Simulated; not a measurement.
## 3-layer 1T-SnSSe (AA) in a perpendicular field

What dipole does a perpendicular field induce in the 3-layer 1T-SnSSe (AA), and does the gap follow? A positive field points along +c.

Calculated with an electronic-structure code; plane-wave DFT, PBE-D3(BJ), built-in PAW.

## Step 1: Starting point

The cell holds 9 atoms: 3 Se, 3 Sn and 3 S. Cell: a = 3.785 Å, b = 3.785 Å, c = 55.444 Å, α = 90.0°, β = 90.0°, γ = 120.0°. Regions: layer 1: 1T-SnSSe, 3 atoms (1 Se, 1 Sn and 1 S); layer 2: 1T-SnSSe, 3 atoms (1 Se, 1 Sn and 1 S); layer 3: 1T-SnSSe, 3 atoms (1 Se, 1 Sn and 1 S). Vacuum lies along c.

## Step 2: Relaxing the slab

The starting cell is a guess, so the in-plane lattice and the atoms are relaxed first, with the slab cut off from its images along the normal.

Contents of input.yaml:

```yaml
crystal:
  lattice:
    - [3.785, 0.0, 0.0]
    - [-1.8925, 3.2779061533, 0.0]
    - [0.0, 0.0, 55.4436130596]
  atoms:
    - { symbol: Se, position: [0.6666666667, 0.3333333333, 0.3895850001] }
    - { symbol: Sn, position: [0.0, 0.0, 0.4103889082] }
    - { symbol: S, position: [0.3333333333, 0.6666666667, 0.4265211034] }
    - { symbol: Se, position: [0.6666666667, 0.3333333333, 0.4815319484] }
    - { symbol: Sn, position: [0.0, 0.0, 0.5023358564] }
    - { symbol: S, position: [0.3333333333, 0.6666666667, 0.5184680516] }
    - { symbol: Se, position: [0.6666666667, 0.3333333333, 0.5734788966] }
    - { symbol: Sn, position: [0.0, 0.0, 0.5942828047] }
    - { symbol: S, position: [0.3333333333, 0.6666666667, 0.6104149999] }
  periodic: [true, true, false]
kpoints:
  mp_grid: { grid: [12, 12, 1] }
hamiltonian:
  xc: pbe
  dispersion: d3bj
scf:
  occupations: { method: fermi_dirac, width: 0.05 }
  convergence: { dr2_threshold: 1.0e-09 }
relax:
  f_tol: 0.004
  max_steps: 90
  cell: {}
output:
  write_potential: true
  write_density: true
  volumetric_format: npy
```

The run is started by

```sh
$ dft run input.yaml --threads 4 --pin off --max-ram 8192MiB --backend cpu --events-out ev --progress --plain --runs-dir out
```

Numbers of over 12 decimals in the logs are rounded to 6 here.

What it wrote:

```text
Warning: relax.cell: scf.convergence.dr2_threshold = 1e-9 eV is looser than the 1.81899642724e-10 eV advised for a relaxation that steers and ends on the stress (1e-10 eV for each atom of the cell: 9, times the square of relax.cell.stress_2d_tol = 0.05 N/m over 22.2 Å (the atoms' height at the walk's start and 5 Å past either face), 2.248e-2 GPa, over a crystal's default 0.05). What an SCF threshold leaves in a stress goes as its square root, and in the free energy as the threshold itself, and one threshold admits the most on a small cell: [figures from the program's tests cut] Set scf.convergence.dr2_threshold to 1.81899642724e-10 eV or tighter. [rest of the remark cut]
Engine: dft, x86_64-unknown-linux-gnu
Pseudopotentials: kind: paw
Pseudopotential: Se, paw, valence charge 16, recommended cutoff 420 eV (normal), Se.paw
Pseudopotential: Sn, paw, valence charge 14, recommended cutoff 420 eV (normal), Sn.paw
Pseudopotential: S, paw, valence charge 6, recommended cutoff 420 eV (normal), S.paw
Functional definition: PBE
  parameter kappa = 0.804
  parameter beta = 0.066725
  exchange = pbe_x(kappa = kappa, mu = beta*pi^2/3)
  correlation = pbe_c(beta = beta)
Crystal: 9 atoms, lattice volume = 687.882 Å³
Basis set: ecut = 420 eV, 13481 PW (Γ), exchange–correlation on 54×54×750 points (8 copies of the dense FFT grid, shifted against one another)
Bands: 65, of which v1, the nominal top of the filled ones, is band 54 counted from 1 (53 counted from 0)
Symmetry: 6 space group operations
Space group: P3m1 (ITA 156), of the structure as read, at distance tolerance 8.8e-5 Å
k-points: 19 of 144 (time reversal used)
Non-local potential: Se, projectors of the file, l = 0: 2, l = 1: 2, l = 2: 3, l = 3: 1
Non-local potential: Sn, projectors of the file, l = 0: 2, l = 1: 2, l = 2: 2, l = 3: 2
Non-local potential: S, projectors of the file, l = 0: 2, l = 1: 2, l = 2: 2
PAW form: soft (Blöchl's): semilocal exchange-correlation on the pseudo side does not see the compensation charge
PAW one-centre angular grid: Se, 590 points (default); XC on 64 Gauss nodes
PAW one-centre angular grid: Sn, 590 points (default); XC on 64 Gauss nodes
PAW one-centre angular grid: S, 110 points (default); XC on 64 Gauss nodes
Initial density: superposition of atomic densities (neutral atoms: chi_scale 0, normalization atom), corrected by the library's trained network
Initial wavefunctions: pseudopotential atomic-orbital guess
Functional: x = pbe(κ = 0.804, μ = 0.219515), c = pbe(β = 0.066725)
SCF iter   1: F=—  HF=-37184.026524 eV  |F-HF|=—  |Δ(HF+E_count)|=         —  Δρ=2.46e-3  dr2=8.05e-2  ethr=1.77e-3  ⟨swp⟩=15.4  Hψ=8272  notcnv=0  defer=15
preconditioner: auto → Resta (q_TF=auto, 2.004 Å⁻¹)  ε∞=1.6  [insulator: Δε(μ)=0.794 eV  Ē_g=16.575 eV  σ=0.050 eV  W_gap=1.00  n_scr=100 (ndim 8)  ℏωp=12.5 eV  f_vac=0.715  D(μ)=0.00/eV (n_scr^D=0)  ε∞_Penn≈1.6  vacuum switching on, ρ_ref=2.0e-2 e/Å³]
SCF iter   2: F=—  HF=-37184.005832 eV  |F-HF|=—  |Δ(HF+E_count)|=   2.07e-2  Δρ=9.61e-4  dr2=2.97e-2  ethr=7.46e-5  ⟨swp⟩=3.9  Hψ=2762  notcnv=0  defer=90
SCF iter   3: F=—  HF=-37184.004356 eV  |F-HF|=—  |Δ(HF+E_count)|=   1.48e-3  Δρ=5.72e-4  dr2=1.70e-2  ethr=2.75e-5  ⟨swp⟩=3.3  Hψ=2408  notcnv=0  defer=90
SCF iter   4: F=—  HF=-37184.002610 eV  |F-HF|=—  |Δ(HF+E_count)|=   1.75e-3  Δρ=2.86e-4  dr2=1.62e-3  ethr=1.57e-5  ⟨swp⟩=2.5  Hψ=1717  notcnv=0  defer=90
SCF iter   5: F=—  HF=-37184.002901 eV  |F-HF|=—  |Δ(HF+E_count)|=   2.91e-4  Δρ=1.28e-4  dr2=9.01e-4  ethr=1.50e-6  ⟨swp⟩=3.1  Hψ=2270  notcnv=0  defer=88
SCF iter   6: F=—  HF=-37184.002849 eV  |F-HF|=—  |Δ(HF+E_count)|=   5.28e-5  Δρ=4.85e-5  dr2=1.34e-5  ethr=8.34e-7  ⟨swp⟩=2.7  Hψ=1489  notcnv=0  defer=88
SCF iter   7: F=—  HF=-37184.002780 eV  |F-HF|=—  |Δ(HF+E_count)|=   6.83e-5  Δρ=2.22e-5  dr2=3.75e-6  ethr=1.24e-8  ⟨swp⟩=3.5  Hψ=2830  notcnv=0  defer=82
SCF iter   8: F=—  HF=-37184.002749 eV  |F-HF|=—  |Δ(HF+E_count)|=   3.12e-5  Δρ=9.58e-6  dr2=4.90e-6  ethr=3.47e-9  ⟨swp⟩=3.0  Hψ=2432  notcnv=0  defer=82
SCF iter   9: F=—  HF=-37184.002748 eV  |F-HF|=—  |Δ(HF+E_count)|=   6.66e-7  Δρ=3.92e-6  dr2=2.35e-7  ethr=3.47e-9  ⟨swp⟩=3.1  Hψ=1831  notcnv=0  defer=82
SCF iter  10: F=—  HF=-37184.002748 eV  |F-HF|=—  |Δ(HF+E_count)|=   4.56e-9  Δρ=1.82e-6  dr2=1.85e-8  ethr=2.18e-10  ⟨swp⟩=3.3  Hψ=2671  notcnv=0  defer=82
SCF iter  11: F=—  HF=-37184.002748 eV  |F-HF|=—  |Δ(HF+E_count)|=   3.42e-8  Δρ=5.21e-7  dr2=1.60e-9  ethr=1.71e-11  ⟨swp⟩=2.9  Hψ=2432  notcnv=0  defer=82
SCF iter  12: F=-37184.002748 eV  HF=-37184.002748 eV  |F-HF|=1.24e-10  |Δ(HF+E_count)|=   8.55e-9  Δρ=1.52e-7  dr2=1.96e-10  ethr=1.00e-12  ⟨swp⟩=12.8  Hψ=9716  notcnv=0
SCF 1 converged in 12 iterations: F = -37184.002748 eV  dr2 = 1.96e-10
  greatest PAW one-centre occupation: 1.000 electrons in one spin orbital (limit 2), on the Se atom at site 3 (counted from 0), in its partial waves of l = 2
relax step   1: F+E_penalty+E_count = -37184.00274850 eV  Δ(F+E_penalty+E_count) = +0.000e0 eV  max|allowed force component| = 5.151e0 eV/Å  Δτ_max = 0.0000 Å  P = +54.638 N/m  Ω = 687.882 Å³  fix = [c, alpha, beta]  reactions: c +0.000 N/m  (12 SCF iters, accepted)
Crystal: 9 atoms, lattice volume = 712.430 Å³
Basis set: ecut = 420 eV, 13961 PW (Γ), exchange–correlation on 54×54×750 points (8 copies of the dense FFT grid, shifted against one another)
Initial density: handed on by an earlier stage of this run
Initial wavefunctions: those handed on with the density
iter 1 solved again at ethr=3.26e-4 eV; its pass at ethr=3.10e-3 eV (dr2=3.52e-1 eV) is discarded
SCF iter   1: F=—  HF=-37189.360085 eV  |F-HF|=—  |Δ(HF+E_count)|=         —  Δρ=6.04e-3  dr2=3.48e-1  ethr=3.26e-4  ⟨swp⟩=5.3  Hψ=7704  notcnv=0  defer=3
preconditioner: auto → Resta (q_TF=auto, 1.992 Å⁻¹)  ε∞=1.6  [insulator: Δε(μ)=0.526 eV  Ē_g=16.041 eV  σ=0.050 eV  W_gap=0.98  n_scr=100 (ndim 8)  ℏωp=12.3 eV  f_vac=0.710  D(μ)=0.01/eV (n_scr^D=0)  ε∞_Penn≈1.6  vacuum switching on, ρ_ref=1.9e-2 e/Å³]
SCF iter   2: F=—  HF=-37189.279977 eV  |F-HF|=—  |Δ(HF+E_count)|=   8.01e-2  Δρ=2.86e-3  dr2=6.82e-2  ethr=3.23e-4  ⟨swp⟩=6.5  Hψ=2613  notcnv=0  defer=6
SCF iter   3: F=—  HF=-37189.290887 eV  |F-HF|=—  |Δ(HF+E_count)|=   1.09e-2  Δρ=1.69e-3  dr2=1.89e-1  ethr=6.32e-5  ⟨swp⟩=5.5  Hψ=3205  notcnv=0  defer=77  recentre
SCF iter   4: F=—  HF=-37189.273139 eV  |F-HF|=—  |Δ(HF+E_count)|=   1.77e-2  Δρ=1.07e-3  dr2=1.63e-2  ethr=6.32e-5  ⟨swp⟩=4.6  Hψ=2411  notcnv=0  defer=83
[...]
relax step   6: F+E_penalty+E_count = -37191.77903343 eV  Δ(F+E_penalty+E_count) = -7.924e-2 eV  max|allowed force component| = 1.142e-1 eV/Å  Δτ_max = 0.2000 Å  P = +1.185 N/m  Ω = 679.310 Å³  energy of the carried Pulay correction = +1.229e-3 eV  fix = [c, alpha, beta]  reactions: c +0.000 N/m  (15 SCF iters, accepted)
relax step   7: F+E_penalty+E_count = -37191.82559280 eV  Δ(F+E_penalty+E_count) = -4.656e-2 eV  max|allowed force component| = 8.782e-2 eV/Å  Δτ_max = 0.1920 Å  P = +0.897 N/m  Ω = 675.367 Å³  energy of the carried Pulay correction = +1.800e-3 eV  fix = [c, alpha, beta]  reactions: c +0.000 N/m  (16 SCF iters, accepted)
relax step   8: F+E_penalty+E_count = -37191.83876322 eV  Δ(F+E_penalty+E_count) = -1.317e-2 eV  max|allowed force component| = 5.704e-2 eV/Å  Δτ_max = 0.1341 Å  P = +0.377 N/m  Ω = 675.082 Å³  energy of the carried Pulay correction = +1.841e-3 eV  fix = [c, alpha, beta]  reactions: c +0.000 N/m  (13 SCF iters, accepted)
relax step   9: F+E_penalty+E_count = -37191.84000522 eV  Δ(F+E_penalty+E_count) = -1.242e-3 eV  max|allowed force component| = 1.815e-2 eV/Å  Δτ_max = 0.0579 Å  P = +0.067 N/m  Ω = 675.859 Å³  energy of the carried Pulay correction = +1.729e-3 eV  fix = [c, alpha, beta]  reactions: c +0.000 N/m  (11 SCF iters, accepted)
relax step  10: F+E_penalty+E_count = -37191.83999495 eV  Δ(F+E_penalty+E_count) = +1.027e-5 eV  max|allowed force component| = 4.975e-2 eV/Å  Δτ_max = 0.0233 Å  P = -0.067 N/m  Ω = 676.120 Å³  energy of the carried Pulay correction = +1.691e-3 eV  fix = [c, alpha, beta]  reactions: c -0.000 N/m  (10 SCF iters, accepted)
relax step  11: F+E_penalty+E_count = -37191.84022805 eV  Δ(F+E_penalty+E_count) = -2.331e-4 eV  max|allowed force component| = 8.415e-4 eV/Å  Δτ_max = 0.0060 Å  P = -0.000 N/m  Ω = 676.050 Å³  energy of the carried Pulay correction = +1.701e-3 eV  fix = [c, alpha, beta]  reactions: c -0.000 N/m  (10 SCF iters, accepted)
relax step  12: F+E_penalty+E_count = -37191.83935676 eV  Δ(F+E_penalty+E_count) = +8.713e-4 eV  max|allowed force component| = 1.025e-3 eV/Å  Δτ_max = 0.0000 Å  P = -0.063 N/m  Ω = 676.050 Å³  fix = [c, alpha, beta]  reactions: c -0.000 N/m  stress off target by 6.28e-2 N/m on what of the cell is left free  SCF on the basis re-selected at this cell (its energy is not comparable with the rows above)  (7 SCF iters)
relax step  13: F+E_penalty+E_count = -37191.83939737 eV  Δ(F+E_penalty+E_count) = -4.061e-5 eV  max|allowed force component| = 2.134e-4 eV/Å  Δτ_max = 0.0018 Å  P = -0.003 N/m  Ω = 675.712 Å³  energy of the carried Pulay correction = +2.600e-5 eV  fix = [c, alpha, beta]  reactions: c -0.000 N/m  (8 SCF iters, accepted)
iter 1 solved again at ethr=1.52e-7 eV; its pass at ethr=3.10e-3 eV (dr2=1.64e-4 eV) is discarded
SCF iter   1: F=—  HF=-37191.839400 eV  |F-HF|=—  |Δ(HF+E_count)|=         —  Δρ=5.54e-7  dr2=1.54e-9  ethr=1.52e-7  ⟨swp⟩=7.0  Hψ=12830  notcnv=0
eigensolver tolerance schedule: the retry pair's looser diagonalisation over-reported the residual by 106183.89 of it (diagonalisation noise at an unbounded share of the residual, at the tolerance the schedule requests for it); recorded, not acted on — ethr = c·dr2/N_el stays at c = 1.0e-1
SCF iter   2: F=—  HF=-37191.839376 eV  |F-HF|=—  |Δ(HF+E_count)|=   2.40e-5  Δρ=4.02e-7  dr2=6.62e-9  ethr=1.43e-12  ⟨swp⟩=6.7  Hψ=5261  notcnv=0
SCF iter   3: F=—  HF=-37191.839376 eV  |F-HF|=—  |Δ(HF+E_count)|=  7.79e-10  Δρ=2.78e-7  dr2=1.33e-9  ethr=1.43e-12  ⟨swp⟩=2.4  Hψ=1529  notcnv=0
SCF iter   4: F=-37191.839376 eV  HF=-37191.839376 eV  |F-HF|=6.04e-10  |Δ(HF+E_count)|=  1.31e-10  Δρ=1.71e-7  dr2=1.35e-10  ethr=1.00e-12  ⟨swp⟩=16.3  Hψ=10061  notcnv=0
SCF 14 converged in 4 iterations: F = -37191.839376 eV  dr2 = 1.35e-10
relax step  14: F+E_penalty+E_count = -37191.83937572 eV  Δ(F+E_penalty+E_count) = +2.164e-5 eV  max|allowed force component| = 2.156e-4 eV/Å  Δτ_max = 0.0000 Å  P = -0.003 N/m  Ω = 675.712 Å³  fix = [c, alpha, beta]  reactions: c -0.000 N/m  stress off target by 2.60e-3 N/m on what of the cell is left free  SCF on the basis re-selected at this cell (its energy is not comparable with the rows above)  (4 SCF iters)
basis re-selected at this cell: Δ(F+E_penalty+E_count) = +2.164e-5 eV, ΔP = +0.000 N/m vs the last step (what re-selecting the basis moved, of the pressure what is left beyond the Pulay correction that the steps carried, after the strain that the cell walked since its last selection, with what the two solves' SCF thresholds leave and, on support functions, any second-order correction that the steps lacked; it is no m [...]
SCF converged after 4 iterations
Free energy (F): -37191.839376 eV
Harris-Foulkes:  -37191.839376 eV  (|F-HF|=6.04e-10)
Internal energy: -37191.839256 eV  (E = F + TS)
E sigma→0 (E₀):  -37191.839316 eV
Entropy (-TS):   -0.000120 eV (-0.013 meV/atom)
Fermi energy:    -5.679506 eV
--- Per-component energies (eV) ---
  E_band       = -2942.608562
  E_kinetic    = 1236.676011
  E_local      = -714545.203108  (includes V_loc(G=0)·N_el)
  E_nonlocal   = -1793.467972
  E_hartree    = 356723.778530
  E_xc         = -1746.277453
  E_vxc        = -839.352539  (∫ρ·V_xc dr)
  E_paw        = -19959.866632  (= ΣΔE_a)
  E_vpaw       = -448.815773  (= ΣTr[D̂ρ^β])
  E_aug_tail   = -0.001801  (compensation charges beyond the density's cutoff)
  E_ewald      = 342895.314031
  E_disp       = -2.790862  (pairwise vdW)
  E_smearing   = -0.000120  (= −TS)
  E_closure    = 0.000000  (closes the sum)
  Σ components = -37191.839376   (vs F -37191.839376, Δ=0.00e0)
--- Forces (eV/Å), atoms counted from 1 ---
  atom   1  Se     0.00000000    -0.00000000    -0.00021545
  atom   2  Sn     0.00000000     0.00000000    -0.00006768
  atom   3  S      0.00000000     0.00000000    -0.00016953
  atom   4  Se     0.00000000    -0.00000000     0.00006835
  atom   5  Sn     0.00000000    -0.00000000     0.00009412
  atom   6  S      0.00000000     0.00000000     0.00016938
  atom   7  Se    -0.00000000    -0.00000000     0.00005660
  atom   8  Sn     0.00000000    -0.00000000    -0.00012804
  atom   9  S      0.00000000     0.00000000     0.00019382
  max |Σ_I F_I| component: 1.55e-6 eV/Å
--- 2D stress c σ (N/m, compression-positive) ---
       -0.002604       0.000000      -0.000000
        0.000000      -0.002604       0.000000
       -0.000000       0.000000      -0.000000
  P = ½ c Tr σ = -0.0026 N/m
--- Band table (eV; the first three rows and the last of 19) ---
  k-point 0: bands = [... 50 lower, -6.2296, -6.2296, -6.0240, -6.0240, -4.8205, -4.2301, -3.7118, -3.0644, ... 7 higher]
  k-point 1: bands = [... 50 lower, -6.3917, -6.3005, -6.2405, -6.0279, -4.3729, -3.9741, -3.6387, -2.6383, ... 7 higher]
  k-point 2: bands = [... 50 lower, -6.4808, -6.3513, -6.3021, -6.0754, -4.1092, -3.8638, -3.5964, -2.3042, ... 7 higher]
  k-point 18: bands = [... 50 lower, -7.2200, -7.0769, -6.7094, -6.5912, -4.7041, -4.2228, -3.7360, -1.3033, ... 7 higher]
  the weakly bound empty levels are not read free of the cell's end (no_gap_told)
--- Relaxed structure (12 steps of the walk, 12 accepted, 2 SCFs on fresh bases) ---
  F+E_penalty+E_count = -37191.83937572 eV   max|allowed force component| = 2.156e-4 eV/Å   (the final SCF, on the basis selected at the relaxed cell)
  cell:  # Å, volume = 675.7122 Å³
    - [3.751369, 0, 0]
    - [-1.875685, 3.248781, 0]
    - [0, 0, 55.4436130596]
  atoms:
    - { symbol: Se, position: [0.666667, 0.333333, 0.365915] }
    - { symbol: Sn, position: [-2.8736250877448096e-17, 0, 0.395086] }
    - { symbol: S, position: [0.333333, 0.666667, 0.421435] }
    - { symbol: Se, position: [0.666667, 0.333333, 0.472597] }
    - { symbol: Sn, position: [-1.1768961467952978e-18, 0, 0.501709] }
    - { symbol: S, position: [0.333333, 0.666667, 0.528044] }
    - { symbol: Se, position: [0.666667, 0.333333, 0.579195] }
    - { symbol: Sn, position: [2.639729988830683e-17, 0, 0.608340] }
    - { symbol: S, position: [0.333333, 0.666667, 0.634686] }
```

Run time: 12 min. Hardware: 4 threads of Intel Xeon at 2.50GHz (Skylake/Cascade Lake), shared host; peak memory 1.7 GiB.

The steps of the relaxation:

| step | energy less that of the first step (eV) | largest force component (eV/Å) | volume (Å³) |
| --- | --- | --- | --- |
| 1 | 0.0000 | 5.1513 | 687.88 |
| 2 | -5.2699 | 3.0339 | 712.43 |
| 3 | -7.1912 | 1.2904 | 708.28 |
| 4 | -7.5690 | 0.2173 | 699.07 |
| 5 | -7.6970 | 0.1302 | 693.96 |
| 6 | -7.7763 | 0.1142 | 679.31 |
| 7 | -7.8228 | 0.0878 | 675.37 |
| 8 | -7.8360 | 0.0570 | 675.08 |
| 9 | -7.8373 | 0.0182 | 675.86 |
| 10 | -7.8372 | 0.0498 | 676.12 |
| 11 | -7.8375 | 0.0008 | 676.05 |
| 12* | -7.8366 | 0.0010 | 676.05 |
| 13 | -7.8366 | 0.0002 | 675.71 |
| 14* | -7.8366 | 0.0002 | 675.71 |

Relaxation steps marked * repeat the geometry before them on a plane-wave basis chosen anew for their cell, so energy and pressure can jump there.

The run keeps the 6 symmetry operations that it works with, so distortions that break them were not tested.

```
cell as run  before  after  change
      a (Å)   3.785  3.751  -0.9 %
      b (Å)   3.785  3.751  -0.9 %
```

The atoms that moved most (Å, along periodic axes as changes of fractional coordinates times the final cell, across vacuum about the mean position):

```
atom     dx     dy      dz  length
  S9  0.000  0.000   1.346   1.346
 Se1  0.000  0.000  -1.312   1.312
 Sn2  0.000  0.000  -0.848   0.848
 Sn8  0.000  0.000   0.779   0.779
  S6  0.000  0.000   0.531   0.531
 Se4  0.000  0.000  -0.495   0.495
 Se7  0.000  0.000   0.317   0.317
  S3  0.000  0.000  -0.282   0.282
```

Final coordinates:

```cif
data_structure
_symmetry_space_group_name_H-M 'P 1'
_symmetry_Int_Tables_number 1
_cell_length_a 3.7514
_cell_length_b 3.7514
_cell_length_c 55.4436
_cell_angle_alpha 90.000
_cell_angle_beta 90.000
_cell_angle_gamma 120.000
_cell_volume 675.71
loop_
_atom_site_label
_atom_site_type_symbol
_atom_site_fract_x
_atom_site_fract_y
_atom_site_fract_z
_atom_site_occupancy
Se1 Se 0.66667 0.33333 0.36591 1
Sn2 Sn 0.00000 0.00000 0.39509 1
S3 S 0.33333 0.66667 0.42144 1
Se4 Se 0.66667 0.33333 0.47260 1
Sn5 Sn 0.00000 0.00000 0.50171 1
S6 S 0.33333 0.66667 0.52804 1
Se7 Se 0.66667 0.33333 0.57920 1
Sn8 Sn 0.00000 0.00000 0.60834 1
S9 S 0.33333 0.66667 0.63469 1
```

Numbers from this step:

* energy at zero smearing: -37191.8393 eV

The lattice constant a goes from 3.785 to 3.751 Å.

(Part 1 of 3 ends here.)

[Logs are printed without paths, hosts, clocks, repeated set-up lines and the standing remarks that a program may print on its own settings, such as how far it seeks lower states.]

[Hosts, paths, dates, database ids (printed as entryN), source tags and the programs' standing remarks are cut or masked in the printed files.]

[Maps of the electrostatic potential energy from the program leave out the sawtooth potential of an applied field or a dipole correction, so their vacuum need not be flat; planar profiles and work functions include it.]
